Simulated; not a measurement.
# Thickness series of a HfB2/SiC/TaN junction, part 5 of 7

How fast does the current through HfB2/SiC/TaN fall with each added layer? The lower electrode is HfB2 AlB2(0001), the upper one TaN rock salt(111); the barrier is SiC zinc blende(111) (whole bilayers). In the first transport cell, after relaxation, the nearest pair of electrode and barrier is B–Si at 2.95 Å, along the normal, too long for a bond, at the lower face and N–Si at 1.79 Å, along the normal, at the upper one. A gap without bonds adds to the barrier. All share a net of side 3.097 Å, which strains the lower electrode by -1.7 %, the upper one by -0.9 % and the barrier by +0.0 %, against typed lattice constants near PBE's. The first steps treat the bulk electrodes alone.

PBE DFT, plane waves, PAW files (the session's first sound run).

So far, transmission at the Fermi level (a spin, zone mean): step 5 (T(E) of the junction) 0.0193.

## (6) Conductance, atomic planes in the barrier 4, gap between the electrodes 7.31 Å

Level of this step: PBE DFT, plane waves, PAW files; ballistic transmission by layer matching between semi-infinite leads.

System of this step: HfB2/SiC/TaN. The cell holds 42 atoms: 16 B, 7 Hf, 2 C, 2 Si, 8 N and 7 Ta. Cell: a = 3.097 Å, b = 3.097 Å, c = 63.776 Å, α = 90.0°, β = 90.0°, γ = 120.0°. Regions: left electrode, 23 atoms (16 B and 7 Hf); barrier, 4 atoms (2 C and 2 Si); right electrode, 15 atoms (8 N and 7 Ta). Vacuum lies along c.

The conductance needs T(E) within ten thermal energies of the Fermi level, on steps under 1.5 kT, and a finer mesh (30×30), since the current can rest on few wavevectors.

The input, input.yaml:

```yaml
crystal:
  lattice:
    - [3.097, 0.0, 0.0]
    - [-1.5485, 2.6820806755, 0.0]
    - [0.0, 0.0, 63.7760100658]
  atoms:
    - { symbol: B, position: [0.33333333, 0.66666667, 0.1097591397] }
    - { symbol: B, position: [0.66666667, 0.33333333, 0.1097591397] }
    - { symbol: Hf, position: [0.0, 0.0, 0.1373289243] }
    - { symbol: B, position: [0.33333333, 0.66666667, 0.1648987089] }
    - { symbol: B, position: [0.66666667, 0.33333333, 0.1648987089] }
    - { symbol: Hf, position: [0.0, 0.0, 0.1924684935] }
    - { symbol: B, position: [0.33333333, 0.66666667, 0.220038278] }
    - { symbol: B, position: [0.66666667, 0.33333333, 0.220038278] }
    - { symbol: Hf, position: [0.0, 0.0, 0.2476080626] }
    - { symbol: B, position: [0.33333333, 0.66666667, 0.2751778472] }
    - { symbol: B, position: [0.66666667, 0.33333333, 0.2751778472] }
    - { symbol: Hf, position: [0.0, 0.0, 0.3027476318] }
    - { symbol: B, position: [0.33333333, 0.66666667, 0.3303174163] }
    - { symbol: B, position: [0.66666667, 0.33333333, 0.3303174163] }
    - { symbol: Hf, position: [0.0, 0.0, 0.3578872009] }
    - { symbol: B, position: [0.33333333, 0.66666667, 0.3854569855] }
    - { symbol: B, position: [0.66666667, 0.33333333, 0.3854569855] }
    - { symbol: Hf, position: [0.0, 0.0, 0.4130267701] }
    - { symbol: B, position: [0.33333333, 0.66666667, 0.4405965546] }
    - { symbol: B, position: [0.66666667, 0.33333333, 0.4405965546] }
    - { symbol: Hf, position: [0.0, 0.0, 0.4681663392] }
    - { symbol: B, position: [0.33333333, 0.66666667, 0.4943628783] }
    - { symbol: B, position: [0.66666667, 0.33333333, 0.4945024395] }
    - { symbol: C, position: [0.0, 0.0, 0.5346558544] }
    - { symbol: Si, position: [0.33333333, 0.66666667, 0.5406241823] }
    - { symbol: C, position: [0.33333333, 0.66666667, 0.5718459795] }
    - { symbol: Si, position: [0.66666667, 0.33333333, 0.5809817846] }
    - { symbol: "N", position: [0.66666667, 0.33333333, 0.6090342452] }
    - { symbol: Ta, position: [0.0, 0.0, 0.6275125595] }
    - { symbol: "N", position: [0.33333333, 0.66666667, 0.6477224288] }
    - { symbol: Ta, position: [0.66666667, 0.33333333, 0.6679322981] }
    - { symbol: "N", position: [0.0, 0.0, 0.6881421673] }
    - { symbol: Ta, position: [0.33333333, 0.66666667, 0.7083520366] }
    - { symbol: "N", position: [0.66666667, 0.33333333, 0.7285619059] }
    - { symbol: Ta, position: [0.0, 0.0, 0.7487717752] }
    - { symbol: "N", position: [0.33333333, 0.66666667, 0.7689816445] }
    - { symbol: Ta, position: [0.66666667, 0.33333333, 0.7891915138] }
    - { symbol: "N", position: [0.0, 0.0, 0.8094013831] }
    - { symbol: Ta, position: [0.33333333, 0.66666667, 0.8296112524] }
    - { symbol: "N", position: [0.66666667, 0.33333333, 0.8498211217] }
    - { symbol: Ta, position: [0.0, 0.0, 0.870030991] }
    - { symbol: "N", position: [0.33333333, 0.66666667, 0.8902408603] }
kpoints:
  mp_grid: { grid: [12, 12, 1] }
scf:
  occupations: { method: fermi_dirac, width: 0.1 }
  max_iter: 150
hamiltonian:
  xc: pbe
output:
  transmission:
    kmesh: [30, 30]
    e_range: [-0.26, 0.27]
    de: 0.0375
    leads: [[9, 12], [34, 36]]
```

On the command line:

```
> dft run input.yaml --threads 4 --pin off --max-ram 10240MiB --backend cpu --events-out ev --progress --plain --runs-dir out
```

Numbers of over 12 decimals in the logs are rounded to 6 here.

Output:

```text
[...]
Crystal: 42 atoms, lattice volume = 529.749 Å³
Basis set: ecut = 420 eV, 10317 PW (Γ)
Bands: 231, of which v1, the nominal top of the filled ones, is band 189 counted from 1 (188 counted from 0)
Symmetry: 6 space group operations
[...]
k-points: 19 of 144 (time reversal used)
[...]
SCF iter   1: F=—  HF=-186944.829458 eV  |F-HF|=—  |Δ(HF+E_count)|=         —  Δρ=1.08e-2  dr2=9.71e1  ethr=1.77e-3  ⟨swp⟩=7.9  Hψ=21384  notcnv=0  defer=116
[...]
SCF iter  11: F=-186944.464211 eV  HF=-186944.464211 eV  |F-HF|=3.89e-8  |Δ(HF+E_count)|=   1.05e-7  Δρ=2.24e-6  dr2=6.22e-8  ethr=2.65e-11  ⟨swp⟩=17.3  Hψ=17000  notcnv=0
SCF 1 converged in 11 iterations: F = -186944.464211 eV  dr2 = 6.22e-8
[...]
transmission: 423 of 4186 steps passed
transmission: 841 of 4186 steps passed
[...]
transmission: 4186 of 4186 steps passed
SCF converged after 11 iterations
Free energy (F): -186944.464211 eV
[...]
Internal energy: -186944.081463 eV  (E = F + TS)
E sigma→0 (E₀):  -186944.272837 eV
Entropy (-TS):   -0.382749 eV (-9.113 meV/atom)
Fermi energy:    13.663212 eV
[...]
--- Band table (eV; the first three rows and the last of 19) ---
  k-point 0: bands = [... 185 lower, 13.5074, 13.5074, 13.7131, 13.7327, 13.7327, 13.8949, 13.8949, 14.1942, ... 38 higher]
  k-point 1: bands = [... 185 lower, 13.2411, 13.2723, 13.5245, 13.5752, 13.5891, 13.8136, 13.9048, 14.0443, ... 38 higher]
  k-point 2: bands = [... 185 lower, 13.1426, 13.1496, 13.2194, 13.3424, 13.5391, 13.8302, 13.8709, 14.1072, ... 38 higher]
  k-point 18: bands = [... 185 lower, 13.6173, 13.6762, 13.7448, 13.7572, 14.0236, 14.0236, 14.2103, 14.2797, ... 38 higher]
--- Transmission ---
  basis      : 73 plane waves across, 46 finite elements along
  points     : 91, standing for a mesh of 30 x 30
  filling    : by the input's occupations and mesh, since the crystals that have channels conduct as metals do. If one of these is a semiconductor, that mesh has misplaced its level
[...]
filled         : 128.2 meV under the level at which it is neutral
    channels       : 3.144444e-1 a spin
    conductance    : 2.9207e14 S/m² at 300 K; may be off by some 0.0 % by where its bands' edges are placed, 22.2 % from the k-mesh, 12.4 % from the distance to neutral
    slowest decay  : 0.0155 /Å at (0.4000, 0.1333)
[...]
filled         : 27.5 meV under the level at which it is neutral
    channels       : 1.800000e0 a spin
[...]
slowest decay  : 0.0307 /Å at (0.3333, 0.3333)
  junction   : crystal 0 to crystal 1, 20.89 to 47.62 Å
    transmission   : 6.358697e-2 a spin
    conductance    : 6.1155e13 S/m² at 300 K (6.4932e13 on every other point, 6.1355e13 on every other energy)
    error estimate : 0.3 % from the energy spacing and 0.1 % from band edges of the leads and from resonances (wavevectors taken as independent; lower de), 26.6 % from the k-mesh, 74.3 % from the steps of its leads' Hamiltonians or their offsets (lay more layers), 21.3 % from the distance to neutral
    resistance     : 1.4341e-2 Ω µm² beyond half of each lead's own
```

Elapsed: 2.9 min, on 4 threads of Arm Neoverse V2, shared host; peak memory 3.6 GiB; 11 min of CPU time.

This step gave:

```
free energy                                         : -186944.4642 eV
Fermi energy                                        : 13.66 eV
transmission at the Fermi level (a spin, zone mean) : 0.06359
channels of the lower lead                          : 0.3144
channels of the upper lead                          : 1.8
potential step in the lower lead                    : 63.3 meV
ballistic conductance of the lower lead             : 2.92e14 S/m²
potential step in the upper lead                    : 20.6 meV
ballistic conductance of the upper lead             : 1.67e15 S/m²
junction conductance                                : 6.12e13 S/m²
error estimates by source, in the log's order       : 0.3, 0.1, 26.6, 74.3, 21.3 %
resistance-area product beyond the leads            : 0.01434 Ω um²
```

One spin. Transmission, zone mean against energy, zero at the Fermi level:

```csv
energy (eV),"transmission, zone mean"
-0.260,0.0406
-0.223,0.0415
-0.185,0.0461
-0.147,0.0515
-0.110,0.0515
-0.072,0.0646
-0.035,0.0654
0.003,0.0636
0.040,0.0681
0.077,0.0757
0.115,0.0866
0.152,0.0792
0.190,0.0642
0.228,0.0748
0.265,0.0659
```

One spin. Table of open channels, zone mean by energy, zero at the Fermi level:

| energy (eV) | lower lead | upper lead |
| --- | --- | --- |
| -0.260 | 0.214 | 1.82 |
| -0.223 | 0.188 | 1.81 |
| -0.185 | 0.188 | 1.82 |
| -0.147 | 0.201 | 1.76 |
| -0.110 | 0.228 | 1.77 |
| -0.072 | 0.268 | 1.79 |
| -0.035 | 0.268 | 1.81 |
| 0.003 | 0.314 | 1.8 |
| 0.040 | 0.368 | 1.78 |
| 0.077 | 0.341 | 1.8 |
| 0.115 | 0.348 | 1.86 |
| 0.152 | 0.334 | 1.90 |
| 0.190 | 0.354 | 1.84 |
| 0.228 | 0.408 | 1.81 |
| 0.265 | 0.408 | 1.79 |

Transmission over k1 and k2. At 0.0025 eV from the Fermi level.

Ten even steps from '_' (0.000) to '@' (0.802), each cell a mean:
```
________________________________________..==______==..______
__________________--______________________..________________
__________________****__________________....____________....
::__________________%%..________________..==______________--
____________________..++__________________..________________
____________________________________________________________
::____--##==..__________--..__________..%%**____..==..__..--
________::----==________==--::________++**::________________
__________________--------------------______________________
____________________..==----::::------______________________
______________________..----::::::--==______________________
________________________==----::::::--==____________________
________________________--------------==--::________________
____________________--==________----==________==--__________
::::____..--______**@@::__________::--__________::####::____
__::______::______::::______________..______________::::____
__________________..__________________++____________________
::::______________--__________________::**__________________
__::..____________--..__________________%%==________________
__________________..______________________++________________
________..::______--________________________________________
__________--..____::..__________________....____....________
```
Columns: k1 (b1) from -0.5 to 0.467; rows upwards: k2 (b2) from -0.5 to 0.467.

G = 6.1e13 S/m² (1/G = 0.0164 Ω µm²). The largest error estimate is 74 %, from the leads' potential steps. In the worse lead the potential repeats within 63 meV, which the program flags as too much for a lead, so G carries that doubt. By hand, Landauer's formula with T at one energy: G = (e²/h) ΣT / A = 3.874e-5 S × 0.127 / 8.306 Å² = 5.9e13 S/m², with T summed over both spins. The printed value averages T over the Fermi window and is 1.0 times this.

## (7) Conductance, 44 atoms

System of this step: HfB2/SiC/TaN. The cell holds 44 atoms: 16 B, 7 Hf, 3 C, 3 Si, 8 N and 7 Ta. Cell: a = 3.097 Å, b = 3.097 Å, c = 66.302 Å, α = 90.0°, β = 90.0°, γ = 120.0°. Regions: left electrode, 23 atoms (16 B and 7 Hf); barrier, 6 atoms (3 C and 3 Si); right electrode, 15 atoms (8 N and 7 Ta). Vacuum lies along c.

Barrier layers are added or taken out in the middle, and the relaxed faces stay.

The input, input.yaml:

```yaml
crystal:
  lattice:
    - [3.097, 0.0, 0.0]
    - [-1.5485, 2.6820806755, 0.0]
    - [0.0, 0.0, 66.3016068507]
  atoms:
    - { symbol: B, position: [0.33333333, 0.66666667, 0.105578135] }
    - { symbol: B, position: [0.66666667, 0.33333333, 0.105578135] }
    - { symbol: Hf, position: [0.0, 0.0, 0.1320977164] }
    - { symbol: B, position: [0.33333333, 0.66666667, 0.1586172978] }
    - { symbol: B, position: [0.66666667, 0.33333333, 0.1586172978] }
    - { symbol: Hf, position: [0.0, 0.0, 0.1851368792] }
    - { symbol: B, position: [0.33333333, 0.66666667, 0.2116564605] }
    - { symbol: B, position: [0.66666667, 0.33333333, 0.2116564605] }
    - { symbol: Hf, position: [0.0, 0.0, 0.2381760419] }
    - { symbol: B, position: [0.33333333, 0.66666667, 0.2646956233] }
    - { symbol: B, position: [0.66666667, 0.33333333, 0.2646956233] }
    - { symbol: Hf, position: [0.0, 0.0, 0.2912152047] }
    - { symbol: B, position: [0.33333333, 0.66666667, 0.3177347861] }
    - { symbol: B, position: [0.66666667, 0.33333333, 0.3177347861] }
    - { symbol: Hf, position: [0.0, 0.0, 0.3442543674] }
    - { symbol: B, position: [0.33333333, 0.66666667, 0.3707739488] }
    - { symbol: B, position: [0.66666667, 0.33333333, 0.3707739488] }
    - { symbol: Hf, position: [0.0, 0.0, 0.3972935302] }
    - { symbol: B, position: [0.33333333, 0.66666667, 0.4238131116] }
    - { symbol: B, position: [0.66666667, 0.33333333, 0.4238131116] }
    - { symbol: Hf, position: [0.0, 0.0, 0.450332693] }
    - { symbol: B, position: [0.33333333, 0.66666667, 0.4755313393] }
    - { symbol: B, position: [0.66666667, 0.33333333, 0.4756655843] }
    - { symbol: C, position: [0.0, 0.0, 0.5142894535] }
    - { symbol: Si, position: [0.33333333, 0.66666667, 0.5200304326] }
    - { symbol: C, position: [0.33333333, 0.66666667, 0.5500629122] }
    - { symbol: Si, position: [0.66666667, 0.33333333, 0.5588706622] }
    - { symbol: C, position: [0.66666667, 0.33333333, 0.5881554548] }
    - { symbol: Si, position: [0.0, 0.0, 0.5969432538] }
    - { symbol: "N", position: [0.0, 0.0, 0.6239271249] }
    - { symbol: Ta, position: [0.33333333, 0.66666667, 0.6417015532] }
    - { symbol: "N", position: [0.66666667, 0.33333333, 0.6611415772] }
    - { symbol: Ta, position: [0.0, 0.0, 0.6805816011] }
    - { symbol: "N", position: [0.33333333, 0.66666667, 0.7000216251] }
    - { symbol: Ta, position: [0.66666667, 0.33333333, 0.7194616491] }
    - { symbol: "N", position: [0.0, 0.0, 0.7389016731] }
    - { symbol: Ta, position: [0.33333333, 0.66666667, 0.7583416971] }
    - { symbol: "N", position: [0.66666667, 0.33333333, 0.7777817211] }
    - { symbol: Ta, position: [0.0, 0.0, 0.7972217451] }
    - { symbol: "N", position: [0.33333333, 0.66666667, 0.816661769] }
    - { symbol: Ta, position: [0.66666667, 0.33333333, 0.836101793] }
    - { symbol: "N", position: [0.0, 0.0, 0.855541817] }
    - { symbol: Ta, position: [0.33333333, 0.66666667, 0.874981841] }
    - { symbol: "N", position: [0.66666667, 0.33333333, 0.894421865] }
kpoints:
  mp_grid: { grid: [12, 12, 1] }
scf:
  occupations: { method: fermi_dirac, width: 0.1 }
  max_iter: 150
hamiltonian:
  xc: pbe
output:
  transmission:
    kmesh: [30, 30]
    e_range: [-0.26, 0.27]
    de: 0.0375
    leads: [[9, 12], [36, 38]]
```

Output:

```text
[...]
Crystal: 44 atoms, lattice volume = 550.728 Å³
Basis set: ecut = 420 eV, 10697 PW (Γ)
Bands: 237, of which v1, the nominal top of the filled ones, is band 193 counted from 1 (192 counted from 0)
Symmetry: 6 space group operations
[...]
k-points: 19 of 144 (time reversal used)
[...]
SCF iter   1: F=—  HF=-187832.050680 eV  |F-HF|=—  |Δ(HF+E_count)|=         —  Δρ=1.22e-2  dr2=1.45e2  ethr=1.77e-3  ⟨swp⟩=7.8  Hψ=22277  notcnv=0  defer=125
[...]
SCF iter  12: F=-187831.600976 eV  HF=-187831.600976 eV  |F-HF|=1.11e-8  |Δ(HF+E_count)|=   1.60e-9  Δρ=8.29e-7  dr2=1.75e-8  ethr=2.60e-11  ⟨swp⟩=16.6  Hψ=17915  notcnv=0
SCF 1 converged in 12 iterations: F = -187831.600976 eV  dr2 = 1.75e-8
[...]
transmission: 450 of 4459 steps passed
transmission: 895 of 4459 steps passed
[...]
transmission: 4459 of 4459 steps passed
SCF converged after 12 iterations
Free energy (F): -187831.600976 eV
[...]
Internal energy: -187831.212296 eV  (E = F + TS)
E sigma→0 (E₀):  -187831.406636 eV
Entropy (-TS):   -0.388680 eV (-8.834 meV/atom)
Fermi energy:    13.538368 eV
[...]
--- Band table (eV; the first three rows and the last of 19) ---
  k-point 0: bands = [... 189 lower, 13.3781, 13.3781, 13.6026, 13.6026, 13.6171, 13.7695, 13.7695, 14.0665, ... 40 higher]
  k-point 1: bands = [... 189 lower, 13.1111, 13.1434, 13.4030, 13.4500, 13.4959, 13.6811, 13.7748, 13.9363, ... 40 higher]
  k-point 2: bands = [... 189 lower, 13.0175, 13.0207, 13.0978, 13.2208, 13.4885, 13.6999, 13.7335, 13.9815, ... 40 higher]
  k-point 18: bands = [... 189 lower, 13.4952, 13.5547, 13.6014, 13.6294, 13.8984, 13.8984, 14.0732, 14.1458, ... 40 higher]
--- Transmission ---
  basis      : 73 plane waves across, 49 finite elements along
  points     : 91, standing for a mesh of 30 x 30
[...]
filled         : 125.8 meV under the level at which it is neutral
    channels       : 3.144444e-1 a spin
[...]
slowest decay  : 0.0133 /Å at (0.4000, 0.1333)
[...]
filled         : 27.2 meV under the level at which it is neutral
    channels       : 1.786667e0 a spin
[...]
slowest decay  : 0.0308 /Å at (0.3333, 0.3333)
  junction   : crystal 0 to crystal 1, 20.89 to 50.15 Å
    transmission   : 1.686923e-2 a spin
[...]
resistance     : 5.8971e-2 Ω µm² beyond half of each lead's own
```

The job ended after 3.2 min (4 threads; peak memory 3.8 GiB).

Numbers from this step:

| Quantity | Value |
| --- | --- |
| free energy | -187831.6010 eV |
| Fermi energy | 13.54 eV |
| transmission at the Fermi level (a spin, zone mean) | 0.01687 |
| channels of the upper lead | 1.787 |
| potential step in the lower lead | 63.7 meV |
| ballistic conductance of the lower lead | 2.94e14 S/m² |
| potential step in the upper lead | 20.9 meV |
| junction conductance | 1.64e13 S/m² |
| error estimates by source, in the log's order | 3.2, 1, 25.5, 78.5, 22.5 % |
| resistance-area product beyond the leads | 0.05897 Ω um² |

One spin. Table of transmission, zone mean by energy, zero at the Fermi level:

```
energy (eV)  transmission, zone mean
     -0.260                   0.0136
     -0.223                   0.0134
     -0.185                   0.0137
     -0.147                   0.0152
     -0.110                   0.0147
     -0.072                   0.0146
     -0.035                   0.0160
      0.003                   0.0169
      0.040                   0.0207
      0.077                   0.0201
      0.115                   0.0296
      0.152                   0.0178
      0.190                   0.0142
      0.228                   0.0157
      0.265                   0.0139
```

One spin. Table of open channels, zone mean by energy, zero at the Fermi level:

| energy (eV) | lower lead | upper lead |
| --- | --- | --- |
| -0.260 | 0.214 | 1.82 |
| -0.223 | 0.188 | 1.81 |
| -0.185 | 0.188 | 1.82 |
| -0.147 | 0.214 | 1.76 |
| -0.110 | 0.228 | 1.77 |
| -0.072 | 0.268 | 1.79 |
| -0.035 | 0.268 | 1.81 |
| 0.003 | 0.314 | 1.79 |
| 0.040 | 0.368 | 1.79 |
| 0.077 | 0.341 | 1.8 |
| 0.115 | 0.348 | 1.86 |
| 0.152 | 0.334 | 1.90 |
| 0.190 | 0.354 | 1.83 |
| 0.228 | 0.408 | 1.81 |
| 0.265 | 0.408 | 1.79 |

Transmission over k1 and k2. At 0.0025 eV from the Fermi level.

Ten even steps from '0' (0.000) to '9' (0.174), each cell a mean:
```
000000010100000000000300030000
000000000100000000000000000000
000000000550000000000000000000
300000000080000000000500000003
310000000015000000000400000000
100000000000000000000000100000
510164100000520000018400430002
000023240000664000055200000000
000000000456666565500000000000
000000000027655556600000000000
000000000001654455600000000000
000000000000665555671000000000
000000000000566655675300000000
000000000025111166611105200000
310002200591000003500000176000
310001300120000000200000002100
100000000200000000050000000001
510000000600000000016000000000
010000000100000000008400000000
000000000000000000000200000000
000002000200000000000000000000
000001500700000000000600500000
```
Columns: k1 (b1) from -0.5 to 0.467; rows upwards: k2 (b2) from -0.5 to 0.467.

G = 1.6e13 S/m² (1/G = 0.0610 Ω µm²), 0.27 times the step before of this kind. The largest error estimate is 78 %, from the leads' potential steps. In the worse lead the potential repeats within 64 meV, which the program flags as too much for a lead, so G carries that doubt.

[end of part 5 of 7]

[Logs are printed without paths, hosts, clocks, repeated set-up lines and the standing remarks that a program may print on its own settings, such as how far it seeks lower states.]

[Hosts, paths, dates, database ids (printed as entryN), source tags and the programs' standing remarks are cut or masked in the printed files.]
